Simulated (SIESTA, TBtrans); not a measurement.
# Green-function transport: 1,3-propanedithiolate between adatoms on two Ag(111) faces, 3 x 3 cell, part 3 of 3

Which level of theory is enough for the transmission of 1,3-propanedithiolate between adatoms on two Ag(111) faces, 3 x 3 cell? The current runs along the third cell vector; the first and last atoms are layers of the leads.

SIESTA 5.4.2 and TBtrans 5.4.2; PBE, numerical atomic orbitals (DZP), PseudoDojo norm-conserving files converted to PSML; other levels are named step by step (the session's first sound run).

So far, conductance (G₀): step 4 (transmission at zero bias, case PBE, DZP) 0.0964. Also open channels of the lead: step 4 7.69.

**5. Self-consistent junction, 0 V, case basis SZP**

This step: PBE, numerical atomic orbitals (SZP), PseudoDojo norm-conserving files converted to PSML; periodic run of the junction (SIESTA 5.4.2).

Changed here: basis SZP. A smaller basis is cheaper as a rule and a larger one more complete; the conductance shows what that is worth. The electrode was run again at this level first.

Contents of DEV.fdf:

```
SystemLabel DEV
NumberOfAtoms 85
NumberOfSpecies 4
%block ChemicalSpeciesLabel
  1 47 Ag
  2 16 S
  3 1 H
  4 6 C
%endblock ChemicalSpeciesLabel
LatticeConstant 1.0 Ang
%block LatticeVectors
  8.803479 0.000000 0.000000
  4.401740 7.624037 0.000000
  0.000000 0.000000 28.817271
%endblock LatticeVectors
AtomicCoordinatesFormat Ang
%block AtomicCoordinatesAndAtomicSpecies
  0.000000 0.000000 1.198002 1
  1.467247 2.541346 1.198002 1
  2.934493 5.082691 1.198002 1
  2.934493 0.000000 1.198002 1
  4.401740 2.541346 1.198002 1
  5.868986 5.082691 1.198002 1
  5.868986 0.000000 1.198002 1
  7.336233 2.541346 1.198002 1
  8.803479 5.082691 1.198002 1
  1.467247 0.847115 3.594005 1
  2.934493 3.388461 3.594005 1
  4.401740 5.929806 3.594005 1
  4.401740 0.847115 3.594005 1
  5.868986 3.388461 3.594005 1
  7.336233 5.929806 3.594005 1
  7.336233 0.847115 3.594005 1
  8.803479 3.388461 3.594005 1
  10.270726 5.929806 3.594005 1
  2.934493 1.694230 5.990009 1
  4.401740 4.235576 5.990009 1
  5.868986 6.776922 5.990009 1
  5.868986 1.694230 5.990009 1
  7.336233 4.235576 5.990009 1
  8.803479 6.776922 5.990009 1
  8.803479 1.694230 5.990009 1
  10.270726 4.235576 5.990009 1
  11.737973 6.776922 5.990009 1
  4.401740 2.541346 8.146412 1
  6.224084 1.361612 9.260272 2
  7.223908 2.965816 10.735608 3
  8.107869 1.430474 10.739378 3
  7.108767 1.877422 10.759570 4
  5.348958 1.889107 12.012622 3
  6.352147 1.443295 12.012627 4
  6.231212 0.352153 12.012634 3
  7.108759 1.877441 13.265683 4
  8.107869 1.430513 13.285877 3
  7.223880 2.965837 13.289640 3
  6.224086 1.361623 14.764983 2
  4.401740 2.541346 15.878851 1
  1.467247 0.847115 18.035255 1
  2.934493 3.388461 18.035255 1
  4.401740 5.929806 18.035255 1
  4.401740 0.847115 18.035255 1
  5.868986 3.388461 18.035255 1
  7.336233 5.929806 18.035255 1
  7.336233 0.847115 18.035255 1
  8.803479 3.388461 18.035255 1
  10.270726 5.929806 18.035255 1
  2.934493 1.694230 20.431258 1
  4.401740 4.235576 20.431258 1
  5.868986 6.776922 20.431258 1
  5.868986 1.694230 20.431258 1
  7.336233 4.235576 20.431258 1
  8.803479 6.776922 20.431258 1
  8.803479 1.694230 20.431258 1
  10.270726 4.235576 20.431258 1
  11.737973 6.776922 20.431258 1
  0.000000 0.000000 22.827262 1
  1.467247 2.541346 22.827262 1
  2.934493 5.082691 22.827262 1
  2.934493 0.000000 22.827262 1
  4.401740 2.541346 22.827262 1
  5.868986 5.082691 22.827262 1
  5.868986 0.000000 22.827262 1
  7.336233 2.541346 22.827262 1
  8.803479 5.082691 22.827262 1
  1.467247 0.847115 25.223266 1
  2.934493 3.388461 25.223266 1
  4.401740 5.929806 25.223266 1
  4.401740 0.847115 25.223266 1
  5.868986 3.388461 25.223266 1
  7.336233 5.929806 25.223266 1
  7.336233 0.847115 25.223266 1
  8.803479 3.388461 25.223266 1
  10.270726 5.929806 25.223266 1
  2.934493 1.694230 27.619269 1
  4.401740 4.235576 27.619269 1
  5.868986 6.776922 27.619269 1
  5.868986 1.694230 27.619269 1
  7.336233 4.235576 27.619269 1
  8.803479 6.776922 27.619269 1
  8.803479 1.694230 27.619269 1
  10.270726 4.235576 27.619269 1
  11.737973 6.776922 27.619269 1
%endblock AtomicCoordinatesAndAtomicSpecies
XC.Functional GGA
XC.Authors PBE
PAO.BasisSize SZP
PAO.EnergyShift 0.01 Ry
PAO.SplitNorm 0.15
Mesh.Cutoff 300 Ry
ElectronicTemperature 300 K
Spin non-polarized
MaxSCFIterations 200
SCF.MustConverge true
SCF.DM.Tolerance 0.0001
SCF.H.Tolerance 0.001 eV
SCF.Mixer.Method Pulay
SCF.Mixer.Weight 0.05
SCF.Mixer.History 10
WriteMullikenPop 1
%block kgrid.MonkhorstPack
  4 0 0 0.0
  0 4 0 0.0
  0 0 2 0.0
%endblock kgrid.MonkhorstPack
%block TS.Elecs
  Left
  Right
%endblock TS.Elecs
%block TS.Elec.Left
  HS ELEC.TSHS
  chemical-potential Left
  semi-inf-direction -A3
  electrode-position 1
  bulk false
  Eta 0.0001 eV
  Out-of-core true
  tbt.Out-of-core false
%endblock TS.Elec.Left
%block TS.Elec.Right
  HS ELEC.TSHS
  chemical-potential Right
  semi-inf-direction +A3
  electrode-position end -1
  bulk false
  Eta 0.0001 eV
  Out-of-core true
  tbt.Out-of-core false
%endblock TS.Elec.Right
%block TS.ChemPots
  Left
  Right
%endblock TS.ChemPots
%block TS.ChemPot.Left
  mu V/2
  contour.eq
    begin
      C-Left
      T-Left
    end
%endblock TS.ChemPot.Left
%block TS.Contour.C-Left
  part circle
  from -110.0 eV + V/2 to -10 kT + V/2
  points 40
  method g-legendre
%endblock TS.Contour.C-Left
%block TS.Contour.T-Left
  part tail
  from prev to inf
  points 10
  method g-fermi
%endblock TS.Contour.T-Left
%block TS.ChemPot.Right
  mu -V/2
  contour.eq
    begin
      C-Right
      T-Right
    end
%endblock TS.ChemPot.Right
%block TS.Contour.C-Right
  part circle
  from -110.0 eV - V/2 to -10 kT - V/2
  points 40
  method g-legendre
%endblock TS.Contour.C-Right
%block TS.Contour.T-Right
  part tail
  from prev to inf
  points 10
  method g-fermi
%endblock TS.Contour.T-Right
TS.Elecs.Neglect.Principal true
TS.Contours.Eq.Pole 2.5 eV
%block TS.Contours.nEq
  neq
%endblock TS.Contours.nEq
%block TS.Contour.nEq.neq
  part line
  from -|V|/2 - 5 kT to |V|/2 + 5 kT
  delta 0.02 eV
  method mid-rule
%endblock TS.Contour.nEq.neq
SaveElectrostaticPotential true
DM.UseSaveDM true
SolutionMethod diagon
TS.HS.Save true
```

Launch:

```
$ OMP_NUM_THREADS=1 mpirun -n 8 siesta DEV.fdf > szp.scf0.out
```

The program printed:

```text
[...]
initatomlists: Number of atoms, orbitals, and projectors:     85  1031  1422
siesta: k-grid: Number of k-points = 23
Attempting to read DM from file... Failed...
InitMesh: MESH = 80 x 80 x 320 = 2048000
[...]
iscf     Eharris(eV)        E_KS(eV)     FreeEng(eV)     dDmax    Ef(eV) dHmax(eV)
[...]
scf:   27  -313218.820306  -313218.820316  -313218.905660  0.000531 -2.844920  0.008850
   scf:   28  -313218.820345  -313218.820333  -313218.905665  0.000294 -2.844818  0.002144
   scf:   29  -313218.820352  -313218.820343  -313218.905666  0.000072 -2.844850  0.001432
   scf:   30  -313218.820349  -313218.820346  -313218.905667  0.000029 -2.844884  0.000841
[...]
SCF Convergence by DM+H criterion
max |DM_out - DM_in|         :     0.0000287448
max |H_out - H_in|      (eV) :     0.0008409008
SCF cycle converged after 30 iterations
siesta:         Total = -313218.820346
siesta:         Fermi =      -2.844884
dhscf: Vacuum level (max, mean) =    1.703971    1.357472 eV
Job completed
```

Wall time 9.1 min (8 MPI ranks of Arm Neoverse V2, shared host); peak memory 2.2 GiB.

This step gave:

| Item | Value |
| --- | --- |
| free energy | -313218.9057 eV |
| Fermi energy | -2.845 eV |
| orbitals | 1031 |

The largest force on an atom between the electrode layers is 2.3 eV/Å, so this geometry lies well off its minimum at this level.

**6. T(E) at 0 V, case basis SZP**

This step: PBE, numerical atomic orbitals (SZP), PseudoDojo norm-conserving files converted to PSML; Hamiltonian of the periodic cell between leads' self-energies (TBtrans 5.4.2).

Contents of TBT.fdf:

```
TS.Voltage 0 eV
TBT.HS DEV.TSHS
%block TBT.k
  4 0 0 0.0
  0 4 0 0.0
  0 0 1 0.0
%endblock TBT.k
%block TBT.Contour.line
  from -1.02 eV to 1.02 eV
  delta 0.04 eV
  method mid-rule
%endblock TBT.Contour.line
TBT.T.Bulk true
TBT.DOS.Gf true
TBT.T.Eig 3
TBT.Elecs.Eta 0.0001 eV
%include DEV.fdf
```

Launch:

```
$ OMP_NUM_THREADS=1 mpirun -n 8 tbtrans TBT.fdf > szp.tbt0.out
```

The program printed:

```text
[set-up: chosen lines alone; mixer, timer, moment and ruler lines and repeats of a warning are left out throughout]
                           *  WELCOME TO TBtrans  *
reinit: Reading from file TBT.fdf
reinit: System Label: DEV
tbt: Number of transport k-points = 10
tbt: Electronic temperature (reference)             =  300.0000 K
tbt: No applied bias
tbt:           >> Electrodes <<
tbt: >> Left
tbt:   Chemical shift                               =    0.000000 eV
tbt:   Electronic temperature                       =  300.000000 K
[...]
tbt:   Electronic temperature                       =  300.000000 K
tbt:   Electrode self-energy imaginary Eta          =  0.1000E-03 eV
ts:              >> TBtrans contour <<
 Left principal cell is perfect!
 Right principal cell is perfect!
Region (31): [A]-device
  [ 28 -- 58 ]
  [ 1 -- 27 ]
  [ 28 -- 35 ]
  [ 59 -- 85 ]
  [ 40 -- 58 ]
Region (2): [TRI] device region
tbt: [memory] sum of electrode and sparse: 32.466 MB
tbt: Estimated file size of DEV.TBT.nc: 2.029 MB
[...]
Currents (ensure entire Fermi function window):
Left -> Right, V [V] / I [A]:  0.00000     V /  0.00000     A
Left -> Right, V [V] / P [W]:  0.00000     V /  0.00000     W
```

It took 4.6 min on 8 MPI ranks; peak memory 0.87 GiB.

Numbers from this step:

* transmission at the Fermi level: 0.07721
* conductance: 0.07520 G₀
* thermopower: 17.98 μV/K

One spin. The transmission by energy, zero at the Fermi level:

energy (eV), transmission and a bar:
```
   -1.000       0.61 ##################
   -0.960       0.65 ###################
   -0.880       0.78 #######################
   -0.840       0.89 ##########################
   -0.800       0.98 #############################
   -0.760       1.01 ##############################
   -0.720       0.99 #############################
   -0.680       0.96 ############################
   -0.640       0.95 ############################
   -0.560       0.99 #############################
   -0.520       0.99 #############################
   -0.440       0.78 #######################
   -0.400       0.61 ##################
   -0.360       0.45 #############
   -0.280       0.25 #######
   -0.240       0.19 #####
   -0.200       0.15 ####
   -0.120       0.10 ###
   -0.080       0.09 ##
   -0.040       0.08 ##
    0.000       0.08 ##
    0.040       0.07 ##
    0.080       0.06 #
    0.120       0.05 #
    0.200       0.04 #
    0.240       0.03 #
    0.280       0.03 #
    0.360       0.05 #
    0.400       0.06 #
    0.440       0.05 #
    0.520       0.03 #
    0.560       0.02 
    0.640       0.02 
    0.680       0.02 
    0.720       0.01 
    0.800       0.01 
    0.840       0.01 
    0.880       0.01 
    0.960       0.01 
    1.000       0.01
```

The conductance is 0.0752 G0, 22 % under that of the case PBE, DZP. The largest eigenchannels at the Fermi level pass 0.076 and 0.0011 (means over the transverse mesh). The thermopower is positive, since T(E) falls through the Fermi level.

**7. The ladder of levels**

This step: transmission of one junction over levels of basis, functional and code, with cost (SIESTA post-processed).

The levels are set side by side. They share one geometry, unless a row names other leads, so they differ by the settings that each row names.

Times from shared hosts. Ladder, by row:

```tsv
level	program	T at E_F, sum over listed spins	conductance (G0)	r.m.s. of T(E) from the first row	core-minutes, all zero-bias steps
PBE, DZP	TBtrans	0.09724	0.09644	0	284.6
basis SZP	TBtrans	0.07721	0.0752	0.0411	115
```

1e-10 stands for smaller values and for energies where a level's lead has no channel. The transmission by energy, zero at the Fermi level:

```tsv
energy (eV)	PBE, DZP	basis SZP
-1.000	0.697	0.611
-0.960	0.728	0.650
-0.880	0.865	0.778
-0.840	0.966	0.890
-0.800	1.02	0.985
-0.720	0.969	0.991
-0.680	0.933	0.961
-0.640	0.922	0.950
-0.560	0.972	0.991
-0.520	0.998	0.991
-0.440	0.863	0.779
-0.400	0.707	0.609
-0.360	0.544	0.453
-0.280	0.312	0.251
-0.240	0.236	0.191
-0.200	0.185	0.147
-0.120	0.132	0.0967
-0.080	0.121	0.0855
-0.040	0.111	0.0812
0.000	0.0972	0.0772
0.040	0.0820	0.0686
0.080	0.0685	0.0581
0.120	0.0579	0.0487
0.200	0.0434	0.0362
0.240	0.0379	0.0321
0.280	0.0406	0.0286
0.360	0.0742	0.0493
0.400	0.0627	0.0568
0.440	0.0482	0.0475
0.520	0.0308	0.0286
0.560	0.0261	0.0235
0.640	0.0204	0.0178
0.680	0.0186	0.0161
0.720	0.0171	0.0148
0.800	0.0151	0.0131
0.840	0.0144	0.0125
0.880	0.0138	0.0120
0.960	0.0130	0.0114
1.000	0.0128	0.0112
```

**8. Outcome**

```json
{"conductance, PBE, DZP": "0.0964 G₀", "conductance, basis SZP": "0.0752 G₀"}
```

**Reading.** The conductance is 0.0964 G0 by PBE, DZP and spans 0.0752 (basis SZP) to 0.0964 G0 (PBE, DZP) over the 2 levels of the ladder counted here; side tests aren't counted. So the choice matters moderately. Among rungs that give a conductance the cost spans 115 to 285 core-minutes on shared hosts, where costs within about 30 % count as alike and the number of cycles enters too; no other level comes within 10 % of the conductance by PBE, DZP. The geometry stands as built, unrelaxed; at zero bias the first case bears forces up to 1.3 eV/Å on atoms away from the electrode layers. Semilocal functionals misplace molecular levels, as a rule towards the Fermi level. The lower face lies in the electrode layer itself, so the junction's own Hamiltonian is kept there and the leads enter by their self-energies alone. The transverse mesh and the energy step were not refined, so the conductance is not shown to be converged. Of the session's 7 records, 1 is not shown: repeated electrode runs and relaxations, cycles of the same form as earlier ones, some side tests of settings, or summaries that rest on unsound runs.

[Logs are printed without paths, hosts, clocks, repeated set-up lines and the standing remarks that a program may print on its own settings, such as how far it seeks lower states.]

[Hosts, paths, dates, database ids (printed as entryN), source tags and the programs' standing remarks are cut or masked in the printed files.]

[The hand estimate by Mott's formula is printed only where it lies within 25 % of the full integral.]
